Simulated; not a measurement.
# Os(0001) / 5.0 Å / 3 layers Pd(111) / 4.5 Å / Os(0001) under bias, part 2 of 2

Does scattering inside the middle film matter for Os(0001) / 5.0 Å / 3 layers Pd(111) / 4.5 Å / Os(0001)?

unnamed code; plane-wave DFT, PBE, PAW files; density and current solved under bias between two reservoirs (Landauer), atoms on ideal sites; PAW set soft_1.

So far. Step 2 (With a voltage probe of 50 meV): The biased cycles converged, and the potential of a lead differs from one period to the next by at most 62 meV, more than the few hundredths of an eV wanted.

**3. Coherent transport alone**

The probe is taken away, which leaves coherent transport: elastic scattering and the film's resonances stay, the loss of phase and energy in the film goes, and states bound in the film are filled by rule, by the side they lie on.

The input, input.yaml:

```yaml
crystal:
  lattice:
    - [2.7341, 0.0, 0.0]
    - [-1.36705, 2.3678000565, 0.0]
    - [0.0, 0.0, 75.5623123762]
  atoms:
    - { symbol: Os, position: [0.3333333333, 0.6666666667, 0.0926387743] }
    - { symbol: Os, position: [0.6666666667, 0.3333333333, 0.1212224681] }
    - { symbol: Os, position: [0.3333333333, 0.6666666667, 0.1498061619] }
    - { symbol: Os, position: [0.6666666667, 0.3333333333, 0.1783898557] }
    - { symbol: Os, position: [0.3333333333, 0.6666666667, 0.2069735495] }
    - { symbol: Os, position: [0.6666666667, 0.3333333333, 0.2355572433] }
    - { symbol: Os, position: [0.3333333333, 0.6666666667, 0.2641409371] }
    - { symbol: Os, position: [0.6666666667, 0.3333333333, 0.2927246309] }
    - { symbol: Os, position: [0.3333333333, 0.6666666667, 0.3213083247] }
    - { symbol: Os, position: [0.6666666667, 0.3333333333, 0.3498920185] }
    - { symbol: Os, position: [0.3333333333, 0.6666666667, 0.3784757123] }
    - { symbol: Os, position: [0.6666666667, 0.3333333333, 0.4070594061] }
    - { symbol: Pd, position: [0.0, 0.0, 0.4732299592] }
    - { symbol: Pd, position: [0.3333333333, 0.6666666667, 0.5033085277] }
    - { symbol: Pd, position: [0.6666666667, 0.3333333333, 0.5333870961] }
    - { symbol: Os, position: [0.6666666667, 0.3333333333, 0.5929405939] }
    - { symbol: Os, position: [0.3333333333, 0.6666666667, 0.6215242877] }
    - { symbol: Os, position: [0.6666666667, 0.3333333333, 0.6501079815] }
    - { symbol: Os, position: [0.3333333333, 0.6666666667, 0.6786916753] }
    - { symbol: Os, position: [0.6666666667, 0.3333333333, 0.7072753691] }
    - { symbol: Os, position: [0.3333333333, 0.6666666667, 0.7358590629] }
    - { symbol: Os, position: [0.6666666667, 0.3333333333, 0.7644427567] }
    - { symbol: Os, position: [0.3333333333, 0.6666666667, 0.7930264505] }
    - { symbol: Os, position: [0.6666666667, 0.3333333333, 0.8216101443] }
    - { symbol: Os, position: [0.3333333333, 0.6666666667, 0.8501938381] }
    - { symbol: Os, position: [0.6666666667, 0.3333333333, 0.8787775319] }
    - { symbol: Os, position: [0.3333333333, 0.6666666667, 0.9073612257] }
kpoints:
  mp_grid: { grid: [8, 8, 1] }
hamiltonian:
  xc: pbe
  pseudopotentials: { kind: paw, paw: { folder: soft_1 } }
scf:
  occupations: { method: fermi_dirac, width: 0.1 }
  max_iter: 80
output:
  current_voltage:
    leads: [[5, 7], [20, 22]]
    bias: [0.5]
    kmesh: [16, 16]
    de: 0.036
    electrode_ends: [11, 15]
  write_potential: true
  write_density: true
  volumetric_format: npy
```

The run is started by

```console
$ dft run input.yaml --threads 4 --pin off --max-ram 15360MiB --backend cpu --events-out ev --progress --plain --runs-dir out
```

Numbers of over 12 decimals in the logs are rounded to 6 here.

What it wrote:

```text
[...]
Crystal: 27 atoms, lattice volume = 489.175 Å³
Basis set: ecut = 420 eV, 9595 PW (Γ)
Bands: 263, of which v1, the nominal top of the filled ones, is band 219 counted from 1 (218 counted from 0)
Symmetry: 6 space group operations
[...]
k-points: 10 of 64 (time reversal used)
[...]
SCF iter   1: F=—  HF=-294219.964977 eV  |F-HF|=—  |Δ(HF+E_count)|=         —  Δρ=2.56e-1  dr2=2.90e4  ethr=3.10e-3  ⟨swp⟩=7.7  Hψ=24005  notcnv=0  defer=300
[...]
SCF iter  14: F=-294175.411928 eV  HF=-294175.411928 eV  |F-HF|=4.26e-8  |Δ(HF+E_count)|=   6.87e-9  Δρ=1.65e-6  dr2=4.66e-8  ethr=2.28e-11  ⟨swp⟩=3.2  Hψ=6141  notcnv=0
SCF 1 converged in 14 iterations: F = -294175.411928 eV  dr2 = 4.66e-8
[...]
bias +0 V, iteration  1: dr2 2.55e-1 eV, mean Fermi level 18.4287 eV
bias +0 V, iteration  2: dr2 1.41e-2 eV, mean Fermi level 18.4303 eV
bias +0 V, iteration  3: dr2 2.01e-3 eV, mean Fermi level 18.4317 eV
bias +0 V, iteration  4: dr2 2.01e-4 eV, mean Fermi level 18.4317 eV
bias +0 V, iteration  5: dr2 1.54e-5 eV, mean Fermi level 18.4317 eV
bias +0 V, iteration  6: dr2 3.43e-7 eV, mean Fermi level 18.4317 eV
bias +0 V, iteration  7: dr2 1.02e-7 eV, mean Fermi level 18.4317 eV
bias +0 V, iteration  8: dr2 4.40e-8 eV, mean Fermi level 18.4317 eV
bias +0.5 V, iteration  1: dr2 5.07e2 eV, mean Fermi level 18.5139 eV
bias +0.5 V, iteration  2: dr2 1.07e2 eV, mean Fermi level 18.4730 eV
bias +0.5 V, iteration  3: dr2 2.10e1 eV, mean Fermi level 18.4600 eV
bias +0.5 V, iteration  4: dr2 1.36e-1 eV, mean Fermi level 18.4493 eV
bias +0.5 V, iteration  5: dr2 1.09e-2 eV, mean Fermi level 18.4498 eV
bias +0.5 V, iteration  6: dr2 2.01e-3 eV, mean Fermi level 18.4518 eV
bias +0.5 V, iteration  7: dr2 4.73e-3 eV, mean Fermi level 18.4515 eV
bias +0.5 V, iteration  8: dr2 2.21e-4 eV, mean Fermi level 18.4503 eV
bias +0.5 V, iteration  9: dr2 3.90e-5 eV, mean Fermi level 18.4506 eV
bias +0.5 V, iteration 10: dr2 1.77e-6 eV, mean Fermi level 18.4507 eV
bias +0.5 V, iteration 11: dr2 3.76e-7 eV, mean Fermi level 18.4507 eV
bias +0.5 V, iteration 12: dr2 3.43e-8 eV, mean Fermi level 18.4507 eV
transmission: 177 of 1770 steps passed
transmission: 354 of 1770 steps passed
[...]
transmission: 1770 of 1770 steps passed
[...]
SCF converged after 14 iterations
Free energy (F): -294175.411928 eV
[...]
Internal energy: -294174.672690 eV  (E = F + TS)
E sigma→0 (E₀):  -294175.042309 eV
Entropy (-TS):   -0.739238 eV (-27.379 meV/atom)
Fermi energy:    18.422989 eV
[...]
--- Band table (eV; the first three rows and the last of 10) ---
  k-point 0: bands = [... 215 lower, 17.3117, 17.3117, 17.3617, 17.3617, 17.3618, 17.3618, 17.7048, 17.7855, ... 84 higher]
  k-point 1: bands = [... 215 lower, 16.9082, 17.0180, 17.0592, 17.0635, 17.1191, 17.1920, 17.2258, 17.2261, ... 84 higher]
  k-point 2: bands = [... 215 lower, 17.6344, 17.6914, 17.7080, 17.7449, 17.7610, 17.7826, 17.9858, 17.9859, ... 84 higher]
  k-point 9: bands = [... 215 lower, 19.3900, 19.3921, 19.4117, 19.4132, 19.7841, 19.7843, 19.8334, 19.8336, ... 84 higher]
--- Current–voltage curve ---
[...]
electrodes : end at 30.76 and 44.80 Å
  density    : 293 bands, filled at a thermal energy of 1.000e-1 eV; current at 300 K
[...]
At 0 V the conductance is 1.5368e-6 S, 2.3738e13 S/m².
  At 0.5 V, more electrons lie in bound states, which couple to no lead and are filled by their side, than have moved since 0 V: before a thin film that holds them the field can be low. See output.current_voltage.electrode_ends.
```

It took 8.3 min on 4 threads of Arm Neoverse V2, shared host; peak memory 3.8 GiB; 29 min of CPU time.

This step gave:

```yaml
conductance_at_0_v: 2.37e13 S/m²
conductance_at_0_v_per_cell: 0.01983 G₀
current_at_0p5_v: 6.84e-7 A
voltage_drop_at_0p5_v: 0.4866 V
i_v_at_the_lowest_positive_bias_per_cell: 0.01766 G₀
```

Cell area 6.474 Å². The current through one cell, I by bias:

```
bias (V)  current through one cell, I (μA)
   0.000                                 0
   0.500                             0.684
```

Curves for up to five of the biases; the window between the two Fermi levels is ±V/2. The transmission per spin, zone mean by energy, zero at the mean Fermi level; read off at these points:

| energy (eV) | 0 V | 0.5 V |
| --- | --- | --- |
| -0.540 | - | 0.118 |
| -0.504 | - | 0.114 |
| -0.468 | - | 0.119 |
| -0.432 | - | 0.0960 |
| -0.396 | - | 0.0662 |
| -0.360 | - | 0.101 |
| -0.324 | - | 0.0422 |
| -0.288 | 0.0776 | 0.0428 |
| -0.252 | 0.0981 | 0.0329 |
| -0.216 | 0.0770 | 0.0209 |
| -0.180 | 0.0706 | 0.0259 |
| -0.144 | 0.0857 | 0.0282 |
| -0.108 | 0.0798 | 0.0180 |
| -0.072 | 0.0388 | 0.0378 |
| -0.036 | 0.0233 | 0.00908 |
| 0.000 | 0.0162 | 0.00788 |
| 0.036 | 0.0115 | 0.00829 |
| 0.072 | 0.00915 | 0.0320 |
| 0.108 | 0.00758 | 0.0224 |
| 0.144 | 0.00639 | 0.0206 |
| 0.180 | 0.00740 | 0.0127 |
| 0.216 | 0.00507 | 0.00872 |
| 0.252 | 0.00676 | 0.00674 |
| 0.288 | 0.00492 | 0.00573 |
| 0.324 | - | 0.00521 |
| 0.360 | - | 0.00509 |
| 0.396 | - | 0.00528 |
| 0.432 | - | 0.00580 |
| 0.468 | - | 0.00673 |
| 0.504 | - | 0.00836 |
| 0.540 | - | 0.0117 |

Table of open channels of the leads at 0 V, zone mean by energy, zero at the Fermi level:

| energy (eV) | channels left | channels right |
| --- | --- | --- |
| -0.288 | 1.31 | 1.31 |
| -0.252 | 1.34 | 1.34 |
| -0.216 | 1.34 | 1.34 |
| -0.180 | 1.24 | 1.24 |
| -0.144 | 1.24 | 1.24 |
| -0.108 | 1.24 | 1.24 |
| -0.072 | 1.20 | 1.20 |
| -0.036 | 1.20 | 1.20 |
| 0.000 | 1.20 | 1.20 |
| 0.036 | 1.19 | 1.19 |
| 0.072 | 1.21 | 1.21 |
| 0.108 | 1.21 | 1.21 |
| 0.144 | 1.17 | 1.17 |
| 0.180 | 1.17 | 1.17 |
| 0.216 | 1.12 | 1.12 |
| 0.252 | 1.12 | 1.12 |
| 0.288 | 1.14 | 1.14 |

The Hartree potential energy less that at 0 V, planar mean, 0.5 V oscillates, so the rows of the table below give means over windows of 2.37 Å about each position, cut where the curve ends. Its maxima inside the range that stand out by 2 % of the span (Å: eV): 6.1: 0.271, 35.8: -0.115, 38.2: -0.111, 40.4: -0.121. Its minima: 35.0: -0.161, 36.5: -0.148, 39.6: -0.158, 69.4: -0.232.

The Hartree potential energy less that at 0 V, planar mean, 0.5 V by z; means over each step:

| z (Å) | Hartree potential energy less that at 0 V, planar mean, 0.5 V (eV) |
| --- | --- |
| 1.19 | 0.0753 |
| 3.56 | 0.188 |
| 5.93 | 0.265 |
| 8.29 | 0.269 |
| 10.67 | 0.269 |
| 13.04 | 0.268 |
| 15.41 | 0.267 |
| 17.77 | 0.265 |
| 20.14 | 0.263 |
| 22.52 | 0.262 |
| 24.89 | 0.261 |
| 27.25 | 0.262 |
| 29.62 | 0.262 |
| 32.00 | 0.225 |
| 34.37 | -0.0748 |
| 36.74 | -0.137 |
| 39.11 | -0.142 |
| 41.48 | -0.168 |
| 43.85 | -0.216 |
| 46.22 | -0.225 |
| 48.59 | -0.225 |
| 50.96 | -0.225 |
| 53.33 | -0.225 |
| 55.70 | -0.224 |
| 58.07 | -0.227 |
| 60.44 | -0.229 |
| 62.81 | -0.231 |
| 65.17 | -0.232 |
| 67.55 | -0.232 |
| 69.92 | -0.222 |
| 72.29 | -0.138 |
| 74.66 | -0.0363 |

The conductance at 0 V is 2.4e13 S/m², 24 % under the 3.1e13 S/m² of the last finished run.

**4. Summary of results**

```json
{
 "conductance at 0 V, with the probe": "3.1e13 S/m²",
 "current density at 0.5 V, with the probe": "1.98e13 A/m²",
 "voltage drop at 0.5 V, with the probe": "0.480 V"
}
```

With the voltage probe the junction passes 2.0e13 A/m² at 0.5 V and has a conductance of 3.1e13 S/m² at 0 V. With 0.026 G0 per surface cell the junction is in the tunnelling regime. 96.1 % of the bias falls between the cuts in the two leads at 0.5 V, the rest at the reservoirs. The conductance at 0 V is 0.79 times I/V at 0.5 V: with the probe the transmission lists the coherent part alone, so this isn't traced here. The leads' potential fails to repeat by up to 62 meV, more than the few hundredths of an eV wanted. On every other k-point the current with the probe differs by up to 10 % (at 0.5 V), so the mesh isn't converged. On every other k-point the current without the probe differs by up to 0.71 % (at 0.5 V), a sign, though no proof, that the mesh serves. With the voltage probe the current at 0.5 V is 1.87 times that of coherent transport alone; a probe lets electrons enter the film and leave at another wavevector and energy, and it also changes the film's filling under bias. Spin-orbit coupling is left out, which matters for Os. Pd(111) is compressed by 0.60 % in plane to fit Os(0001), at its own atomic volume.

[Logs are printed without paths, hosts, clocks, repeated set-up lines and the standing remarks that a program may print on its own settings, such as how far it seeks lower states.]

[Hosts, paths, dates, database ids (printed as entryN), source tags and the programs' standing remarks are cut or masked in the printed files.]
